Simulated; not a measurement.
# The H-SiC-F chair bilayer (AA) between two gates

Aim: screening and gap of the neutral H-SiC-F chair bilayer (AA) between oppositely charged gates.

Method: plane-wave DFT, LDA, built-in PAW.

Most raw output is cut from this account.

## Step 1: The structure

The cell holds 8 atoms: 2 F, 2 C, 2 Si and 2 H. Its edges and angles: a = 3.086 Å, b = 3.086 Å, c = 49.447 Å, α = 90.0°, β = 90.0°, γ = 120.0°. Regions: layer 1: H-SiC-F chair, 4 atoms (1 F, 1 C, 1 Si and 1 H); layer 2: H-SiC-F chair, 4 atoms (1 F, 1 C, 1 Si and 1 H). Vacuum lies along c.

## Step 2: Relaxation

The starting cell is a guess, so the in-plane lattice and the atoms are relaxed first, with the slab cut off from its images along the normal.

File input.yaml:

```yaml
crystal:
  lattice:
    - [3.0855, 0.0, 0.0]
    - [-1.54275, 2.6721213834, 0.0]
    - [0.0, 0.0, 49.4466666688]
  atoms:
    - { symbol: F, position: [0.6666666667, 0.3333333333, 0.4064985843] }
    - { symbol: C, position: [0.6666666667, 0.3333333333, 0.4333962518] }
    - { symbol: Si, position: [0.3333333333, 0.6666666667, 0.4460024268] }
    - { symbol: H, position: [0.3333333333, 0.6666666667, 0.4747202373] }
    - { symbol: F, position: [0.6666666667, 0.3333333333, 0.5252797627] }
    - { symbol: C, position: [0.6666666667, 0.3333333333, 0.5521774302] }
    - { symbol: Si, position: [0.3333333333, 0.6666666667, 0.5647836052] }
    - { symbol: H, position: [0.3333333333, 0.6666666667, 0.5935014157] }
  periodic: [true, true, false]
kpoints:
  mp_grid: { grid: [12, 12, 1] }
hamiltonian:
  xc: lda
scf:
  occupations: { method: fermi_dirac, width: 0.05 }
  convergence: { dr2_threshold: 1.0e-09 }
relax:
  f_tol: 0.004
  max_steps: 90
  cell: {}
output:
  write_potential: true
  write_density: true
  volumetric_format: npy
```

Run with:

```console
> dft run input.yaml --threads 4 --pin off --max-ram 6144MiB --backend cpu --events-out ev --progress --plain --runs-dir out
```

Run time: 38 s. Hardware: 4 threads of Intel Xeon Platinum 8375C at 2.90GHz (Ice Lake), shared host; peak memory 0.77 GiB; 2.4 min of CPU time.

The steps of the relaxation:

| step | energy less that of the first step (eV) | largest force component (eV/Å) | volume (Å³) |
| --- | --- | --- | --- |
| 1 | 0.0000 | 2.7597 | 407.68 |
| 2 | -0.2485 | 1.2997 | 409.44 |
| 3 | -0.3088 | 0.3661 | 414.48 |
| 4 | -0.3130 | 0.1058 | 414.27 |
| 5 | -0.3145 | 0.0135 | 413.34 |
| 6 | -0.3147 | 0.0050 | 413.20 |
| 7 | -0.3147 | 0.0016 | 413.13 |
| 8* | -0.3204 | 0.0014 | 413.13 |
| 9 | -0.3201 | 0.0009 | 413.50 |
| 10* | -0.3204 | 0.0010 | 413.50 |

Relaxation steps marked * repeat the geometry before them on a plane-wave basis chosen anew for their cell, so energy and pressure can jump there.

Forces are held to the 6 operations that the run works with; a distortion that breaks them can't arise in this run.

```csv
cell as run,before,after,change
a (Å),3.086,3.107,+0.7 %
b (Å),3.086,3.107,+0.7 %
```

The atoms that moved most (Å, along periodic axes as changes of fractional coordinates times the final cell, across vacuum about the mean position):

```
atom     dx     dy      dz  length
  H4  0.000  0.000   0.295   0.295
  F5  0.000  0.000  -0.290   0.290
 Si7  0.000  0.000  -0.248   0.248
  C2  0.000  0.000   0.242   0.242
  C6  0.000  0.000  -0.216   0.216
 Si3  0.000  0.000   0.213   0.213
  F1  0.000  0.000   0.171   0.171
  H8  0.000  0.000  -0.167   0.167
```

This step gave:

- energy at zero smearing: -3319.3373 eV

The lattice constant a goes from 3.086 to 3.107 Å.

## Step 3: Gated layer, displacement field 0, start network

The slab is cut off from its images along the normal. Two sheets of opposite charge stand for the gates, so the stack stays neutral in a displacement field; barriers ahead of the sheets keep electrons from leaking to them. The uncharged case sets the zero.

The cell differs from the one that the last finished run ended in (c 49.447 → 48.108 Å).

File input.yaml:

```yaml
crystal:
  lattice:
    - [3.1074646054, 0.0, 0.0]
    - [-1.5537323027, 2.6911432896, 0.0]
    - [0.0, 0.0, 48.1083187265]
  atoms:
    - { symbol: F, position: [0.6666666667, 0.3333333333, 0.4074139467] }
    - { symbol: C, position: [0.6666666667, 0.3333333333, 0.4365341518] }
    - { symbol: Si, position: [0.3333333333, 0.6666666667, 0.4488881496] }
    - { symbol: H, position: [0.3333333333, 0.6666666667, 0.4800981482] }
    - { symbol: F, position: [0.6666666667, 0.3333333333, 0.5199057533] }
    - { symbol: C, position: [0.6666666667, 0.3333333333, 0.5490959507] }
    - { symbol: Si, position: [0.3333333333, 0.6666666667, 0.5613845714] }
    - { symbol: H, position: [0.3333333333, 0.6666666667, 0.5925860533] }
  periodic: [true, true, false]
  symmetry: { detect: true }
kpoints:
  mp_grid: { grid: [30, 30, 1] }
  band_path:
    path: [[0, 0, 0], [0.5, 0, 0], [0.33333333, 0.33333333, 0], [0, 0, 0]]
    npoints: 16
hamiltonian:
  xc: lda
scf:
  occupations: { method: fermi_dirac, width: 0.02585 }
  convergence: { dr2_threshold: 1.0e-10 }
output:
  forces: true
  eigenvalues: true
  dos: { projected: true, e_range: [-3, 3], de: 0.01 }
  write_potential: true
  write_density: true
  volumetric_format: npy
  elf: true
external_charges:
  - { charge: 0, barrier: 10, axis: 3, height: 33.008, sigma: 0.25 }
  - { charge: 0, barrier: 10, axis: 3, height: 15.1, sigma: 0.25 }
```

Wall time 29 s (4 threads); peak memory 1.2 GiB.

Numbers from this step:

```
gap along the path                                                                  : 0.1260 eV
smallest direct gap along the path                                                  : 0.1260 eV
gap, the smaller of path and mesh                                                   : 0.1260 eV
potential beyond the upper barrier and gate, less the barrier, from the Fermi level : 2.780 eV
```

Running mean over a fixed 2.5 Å (it still follows the layers) of the planar mean; beyond a gate it holds the 10 eV model barrier. Table of electron's electrostatic potential energy less the Fermi level by z:

z (Å), electron's electrostatic potential energy less the Fermi level (eV) and a bar from the least value:
```
        4       17.6 ##############################
        6       17.6 ##############################
        8       17.6 ##############################
       10       17.6 ##############################
       12       17.6 ##############################
       14       16.8 #############################
       16        9.0 ####################
       18        7.0 ##################
       20       -2.3 ########
       22       -6.8 ###
       24        1.6 ############
       26       -9.1 
       28       -5.2 ####
       30        2.5 #############
       32        3.9 ###############
       34       11.6 #######################
       36       12.8 #########################
       38       12.8 #########################
       40       12.8 #########################
       42       12.8 #########################
       44       12.8 #########################
```

The density of states has structure finer than the step of the table below, so its rows give means over 0.1 eV, whole bins alone (the curve runs from -3 to 2.04 eV). Peaks (eV: height): -2.52: 10.6, -1.99: 7.05, 1.74: 4.28.

The density of states by energy, zero at the Fermi level of the run, which the smearing sets inside the gap; means over each step:

| energy (eV) | density of states (states/eV a cell) |
| --- | --- |
| -2.9 | 1.30 |
| -2.8 | 1.37 |
| -2.7 | 1.53 |
| -2.6 | 2.08 |
| -2.5 | 6.63 |
| -2.4 | 1.72 |
| -2.3 | 0.977 |
| -2.2 | 0.688 |
| -2.1 | 0.794 |
| -2.0 | 4.09 |
| -1.9 | 1.70 |
| -1.8 | 1.42 |
| -1.7 | 1.31 |
| -1.6 | 1.29 |
| -1.5 | 1.32 |
| -1.4 | 1.47 |
| -1.3 | 1.92 |
| -1.2 | 1.37 |
| -1.1 | 1.10 |
| -1.0 | 0.968 |
| -0.9 | 0.868 |
| -0.8 | 0.788 |
| -0.7 | 0.729 |
| -0.6 | 0.681 |
| -0.5 | 0.626 |
| -0.4 | 0.597 |
| -0.3 | 0.571 |
| -0.2 | 0.527 |
| -0.1 | 0.315 |
| 0.0 | 7.6e-4 |
| 0.1 | 0.150 |
| 0.2 | 0.200 |
| 0.3 | 0.224 |
| 0.4 | 0.250 |
| 0.5 | 0.280 |
| 0.6 | 0.311 |
| 0.7 | 0.348 |
| 0.8 | 1.06 |
| 0.9 | 1.46 |
| 1.0 | 1.69 |
| 1.1 | 2.20 |
| 1.2 | 1.71 |
| 1.3 | 1.54 |
| 1.4 | 1.52 |
| 1.5 | 1.71 |
| 1.6 | 2.07 |
| 1.7 | 2.79 |
| 1.8 | 1.07 |
| 1.9 | 0.800 |

Projected DOS per atom over height of the atomic layer and energy from the Fermi level. Layers: F C Si H F C Si H from below.

Values in states/eV, 22 rows by 8 columns, each cell a mean:
```
0.00 0.00 0.00 0.00 0.07 0.27 0.18 0.01
0.00 0.00 0.01 0.00 0.21 0.75 0.54 0.09
0.00 0.00 0.00 0.00 0.16 0.56 0.49 0.11
0.00 0.00 0.01 0.00 0.15 0.52 0.58 0.15
0.00 0.00 0.01 0.00 0.14 0.54 0.71 0.18
0.00 0.00 0.00 0.00 0.06 0.25 0.34 0.10
0.00 0.00 0.00 0.00 0.04 0.08 0.08 0.08
0.00 0.00 0.00 0.00 0.03 0.06 0.06 0.06
0.00 0.00 0.00 0.00 0.01 0.03 0.03 0.03
0.09 0.23 0.05 0.00 0.00 0.00 0.00 0.00
0.15 0.33 0.09 0.00 0.00 0.00 0.00 0.00
0.19 0.35 0.12 0.00 0.00 0.00 0.00 0.00
0.24 0.39 0.17 0.00 0.00 0.00 0.00 0.00
0.34 0.46 0.23 0.00 0.00 0.00 0.00 0.00
0.57 0.65 0.39 0.00 0.00 0.00 0.00 0.00
0.50 0.47 0.33 0.01 0.00 0.00 0.00 0.00
0.55 0.40 0.34 0.05 0.00 0.00 0.00 0.00
1.11 0.54 0.64 0.43 0.01 0.00 0.00 0.00
0.36 0.17 0.15 0.06 0.00 0.00 0.00 0.00
1.52 0.55 0.69 0.72 0.04 0.06 0.01 0.00
0.63 0.22 0.30 0.20 0.14 0.33 0.08 0.00
0.38 0.10 0.17 0.03 0.17 0.34 0.10 0.00
```
Columns: height of the atomic layer (Å) from 19.6 to 28.5 (not evenly spaced); rows upwards: energy from the Fermi level (eV) from -2.98 to 2.02.

Electronic bands along the path, in eV, zero at the Fermi level of the run, which the smearing sets inside the gap:

| point | band 13 | band 14 | band 15 | band 16 | band 17 | band 18 | band 19 | band 20 |
| --- | --- | --- | --- | --- | --- | --- | --- | --- |
| Γ | -2.50 | -2.50 | -0.08 | -0.08 | 0.05 | 2.24 | 2.56 | 4.66 |
| halfway | -4.14 | -3.22 | -2.18 | -0.80 | 1.09 | 2.59 | 3.47 | 3.65 |
| M | -4.77 | -3.72 | -2.46 | -1.29 | 0.78 | 1.49 | 3.20 | 3.94 |
| halfway | -4.82 | -4.34 | -2.68 | -1.93 | 1.41 | 2.70 | 3.87 | 5.05 |
| K | -4.81 | -4.37 | -3.15 | -1.99 | 2.24 | 2.39 | 4.61 | 4.89 |
| halfway | -4.16 | -3.91 | -2.23 | -1.48 | 1.61 | 2.90 | 3.99 | 4.14 |
| Γ | -2.50 | -2.50 | -0.08 | -0.08 | 0.05 | 2.24 | 2.56 | 4.66 |

ELF in the ca plane at fractional y = 0.333, with atoms of F and C within 0.2 Å of it. It is the smooth field of the valence electrons, not physical close to the nuclei.

Values, 5 rows by 16 columns, each cell a mean:
```
0.00 0.00 0.00 0.01 0.36 0.72 0.55 0.68 0.14 0.08 0.70 0.49 0.78 0.26 0.13 0.02
0.00 0.00 0.00 0.01 0.44 0.66 0.41 0.43 0.05 0.12 0.69 0.58 0.36 0.17 0.01 0.00
0.00 0.00 0.00 0.01 0.36 0.71 0.54 0.67 0.15 0.09 0.70 0.50 0.77 0.27 0.15 0.03
0.00 0.00 0.00 0.00 0.07 0.17 0.34 0.52 0.53 0.28 0.16 0.17 0.60 0.42 0.69 0.23
0.00 0.00 0.00 0.00 0.06 0.15 0.34 0.52 0.54 0.28 0.13 0.16 0.59 0.42 0.72 0.23
```
Columns run along c (16.0 Å, from fractional 0.30 to 0.63 of the cell), rows up along a (3.1 Å). Atoms in or near the plane, at fractional coordinates: F at (0.41, 0.67), C at (0.44, 0.67), F at (0.52, 0.67), C at (0.55, 0.67).

Valence density in the ca plane at fractional y = 0.333, with atoms of F and C within 0.2 Å of it. It is the smooth field of the valence electrons, not physical close to the nuclei.

Ten steps, logarithmic in the rise over the least value, from '0' (0 e/Å³) to '9' (11 e/Å³), each cell a mean:
```
00000000000012443344321100013443344321000000
00000000000025886555421000036885555421000000
00000000000026997555421000137996565421000000
00000000000015886455421000026875555421000000
00000000000002343344321100013433344321100000
00000000000000111123321110000111233221110000
00000000000000000122222111000000122222110000
00000000000000111233321110001111233321110000
```
Columns run along c (16.0 Å, from fractional 0.30 to 0.63 of the cell), rows up along a (3.1 Å). Atoms in or near the plane, at fractional coordinates: F at (0.41, 0.67), C at (0.44, 0.67), F at (0.52, 0.67), C at (0.55, 0.67).

Electrostatic potential energy in the ca plane at fractional y = 0.333, with atoms of F and C within 0.2 Å of it. With pseudopotentials it is smooth inside the atoms' cores, unlike the true potential.

Values in eV, 5 rows by 16 columns, each cell a mean:
```
 11   3   2   2   1 -17 -19 -12  -2  -1 -14 -17 -22  -6  -3  -2
 11   3   2   2  -5 -47 -44 -25  -2  -1 -38 -43 -43  -6  -3  -2
 11   3   2   2   0 -18 -19 -13  -2  -1 -15 -18 -23  -6  -3  -2
 11   3   2   2   2   0  -5 -12  -4  -1  -1  -5 -14  -9  -4  -3
 11   3   2   2   2   0  -5 -12  -4  -1  -1  -5 -13  -9  -4  -3
```
Columns run along c (16.0 Å, from fractional 0.30 to 0.63 of the cell; values clipped at the 3rd and 97th percentile), rows up along a (3.1 Å). Atoms in or near the plane, at fractional coordinates: F at (0.41, 0.67), C at (0.44, 0.67), F at (0.52, 0.67), C at (0.55, 0.67).

The gap, the smaller of path and mesh, is 0.126 eV.

## Step 4: Gated layer, displacement field 0.905 V/nm

input.yaml: that of step 3 with these lines changed.

```diff
@@ -29,3 +29,2 @@
   eigenvalues: true
-  dos: { projected: true, e_range: [-3, 3], de: 0.01 }
   write_potential: true
@@ -33,5 +32,6 @@
   volumetric_format: npy
-  elf: true
 external_charges:
   - { charge: 0, barrier: 10, axis: 3, height: 33.008, sigma: 0.25 }
+  - { charge: -0.004181, axis: 3, height: 34.508, sigma: 0.5 }
   - { charge: 0, barrier: 10, axis: 3, height: 15.1, sigma: 0.25 }
+  - { charge: 0.004181, axis: 3, height: 13.6, sigma: 0.5 }
```

Elapsed: 30 s, on 4 threads; peak memory 1.1 GiB.

This step gave:

```
gap along the path                                                                  : 0.2702 eV
smallest direct gap along the path                                                  : 0.2702 eV
gap, the smaller of path and mesh                                                   : 0.2702 eV
potential beyond the upper barrier and gate, less the barrier, from the Fermi level : 3.382 eV
```

Electronic bands along the path, in eV, zero at the Fermi level of the run, which the smearing sets inside the gap:

```
  point  band 13  band 14  band 15  band 16  band 17  band 18  band 19  band 20
      Γ    -2.44    -2.44    -0.15    -0.15     0.12     2.41     2.50     4.74
halfway    -4.18    -3.16    -2.25    -0.87     1.16     2.72     3.43     3.74
      M    -4.75    -3.65    -2.52    -1.37     0.87     1.57     3.14     3.88
halfway    -4.88    -4.28    -2.75    -2.00     1.49     2.77     3.82     5.07
      K    -4.87    -4.31    -3.24    -2.05     2.33     2.47     4.56     4.83
halfway    -4.20    -3.85    -2.31    -1.56     1.68     3.03     3.94     4.24
      Γ    -2.44    -2.44    -0.15    -0.15     0.12     2.41     2.50     4.74
```

The gap, the smaller of path and mesh, is 0.270 eV.

## Step 5: Gated layer, displacement field 1.81 V/nm

input.yaml: that of step 4 with these lines changed.

```diff
@@ -34,4 +34,4 @@
   - { charge: 0, barrier: 10, axis: 3, height: 33.008, sigma: 0.25 }
-  - { charge: -0.004181, axis: 3, height: 34.508, sigma: 0.5 }
+  - { charge: -0.008363, axis: 3, height: 34.508, sigma: 0.5 }
   - { charge: 0, barrier: 10, axis: 3, height: 15.1, sigma: 0.25 }
-  - { charge: 0.004181, axis: 3, height: 13.6, sigma: 0.5 }
+  - { charge: 0.008363, axis: 3, height: 13.6, sigma: 0.5 }
```

Wall time 30 s (4 threads); peak memory 1.2 GiB.

The gap, the smaller of path and mesh, is 0.434 eV.

## Step 6: Gated layer, displacement field 2.71 V/nm

input.yaml: that of step 5 with these lines changed.

```diff
@@ -34,4 +34,4 @@
   - { charge: 0, barrier: 10, axis: 3, height: 33.008, sigma: 0.25 }
-  - { charge: -0.008363, axis: 3, height: 34.508, sigma: 0.5 }
+  - { charge: -0.012544, axis: 3, height: 34.508, sigma: 0.5 }
   - { charge: 0, barrier: 10, axis: 3, height: 15.1, sigma: 0.25 }
-  - { charge: 0.008363, axis: 3, height: 13.6, sigma: 0.5 }
+  - { charge: 0.012544, axis: 3, height: 13.6, sigma: 0.5 }
```

Run time: 30 s. Hardware: 4 threads; peak memory 1.2 GiB.

The gap, the smaller of path and mesh, is 0.599 eV.

## Step 7: Gated layer, displacement field 3.62 V/nm

input.yaml: that of step 6 with these lines changed.

```diff
@@ -29,2 +29,3 @@
   eigenvalues: true
+  dos: { projected: true, e_range: [-3, 3], de: 0.01 }
   write_potential: true
@@ -32,6 +33,7 @@
   volumetric_format: npy
+  elf: true
 external_charges:
   - { charge: 0, barrier: 10, axis: 3, height: 33.008, sigma: 0.25 }
-  - { charge: -0.012544, axis: 3, height: 34.508, sigma: 0.5 }
+  - { charge: -0.016725, axis: 3, height: 34.508, sigma: 0.5 }
   - { charge: 0, barrier: 10, axis: 3, height: 15.1, sigma: 0.25 }
-  - { charge: 0.012544, axis: 3, height: 13.6, sigma: 0.5 }
+  - { charge: 0.016725, axis: 3, height: 13.6, sigma: 0.5 }
```

Run time: 31 s. Hardware: 4 threads; peak memory 1.2 GiB; 2 min of CPU time.

The gap, the smaller of path and mesh, is 0.765 eV.

## Step 8: Gated layer, displacement field -1.81 V/nm

input.yaml: that of step 7 with these lines changed.

```diff
@@ -36,4 +36,4 @@
   - { charge: 0, barrier: 10, axis: 3, height: 33.008, sigma: 0.25 }
-  - { charge: -0.016725, axis: 3, height: 34.508, sigma: 0.5 }
+  - { charge: 0.008363, axis: 3, height: 34.508, sigma: 0.5 }
   - { charge: 0, barrier: 10, axis: 3, height: 15.1, sigma: 0.25 }
-  - { charge: 0.016725, axis: 3, height: 13.6, sigma: 0.5 }
+  - { charge: -0.008363, axis: 3, height: 13.6, sigma: 0.5 }
```

Elapsed: 33 s, on 4 threads; peak memory 1.2 GiB; 2.1 min of CPU time.

The density of states has structure finer than the step of the table below, so its rows give means over 0.1 eV, whole bins alone (the curve runs from -3 to 1.99 eV). Peaks (eV: height): -2.44: 13.1, -1.93: 9.56, 1.65: 4.06.

Table of density of states by energy, zero at the Fermi level; means over each step:

energy (eV), density of states (states/eV a cell) and a bar:
```
     -2.9        1.3 ######
     -2.8        1.3 ######
     -2.7        1.4 ######
     -2.6        1.5 #######
     -2.5        2.6 #############
     -2.4        5.8 ##############################
     -2.3        1.4 ######
     -2.2        0.9 ####
     -2.1        0.7 ##
     -2.0        2.0 ##########
     -1.9        3.9 ####################
     -1.8        1.6 #######
     -1.7        1.4 ######
     -1.6        1.3 ######
     -1.5        1.3 ######
     -1.4        1.4 ######
     -1.3        1.6 #######
     -1.2        1.8 #########
     -1.1        1.3 ######
     -1.0        1.1 #####
     -0.9        0.9 ####
     -0.8        0.8 ###
     -0.7        0.8 ###
     -0.6        0.7 ###
     -0.5        0.7 ###
     -0.4        0.6 ##
     -0.3        0.6 ##
     -0.2        0.6 ##
     -0.1        0.5 ##
      0.0        0.2 
      0.1        0.2 
      0.2        0.2 
      0.3        0.2 
      0.4        0.3 
      0.5        0.3 #
      0.6        0.3 #
      0.7        0.8 ###
      0.8        1.4 #######
      0.9        1.6 #######
      1.0        2.1 ##########
      1.1        1.9 #########
      1.2        1.6 #######
      1.3        1.5 #######
      1.4        1.6 #######
      1.5        2.0 ##########
      1.6        2.6 #############
      1.7        1.7 ########
      1.8        0.8 ###
      1.9        0.7 ###
```

There is no gap.

## Step 9: The series together

This step: plane-wave DFT, LDA, built-in PAW; response to a displacement field between two gates.

The potential behind each gate is read from every run and counted from the uncharged case.

Numbers from this step:

```
electrostatic distance between the gates : 13.20 Å
geometric distance between the gates     : 20.91 Å
```

(Continued in part 2 of 2.)

[Logs are printed without paths, hosts, clocks, repeated set-up lines and the standing remarks that a program may print on its own settings, such as how far it seeks lower states.]

[Hosts, paths, dates, database ids (printed as entryN), source tags and the programs' standing remarks are cut or masked in the printed files.]

[Maps of the electrostatic potential energy from the program leave out the sawtooth potential of an applied field or a dipole correction, so their vacuum need not be flat; planar profiles and work functions include it.]

[The density of states shown here was stored with 400 of the rows of the run's finer table, so its peaks can read low, often by over a quarter, or be missed, and its means over a window can be off by a tenth or more.]
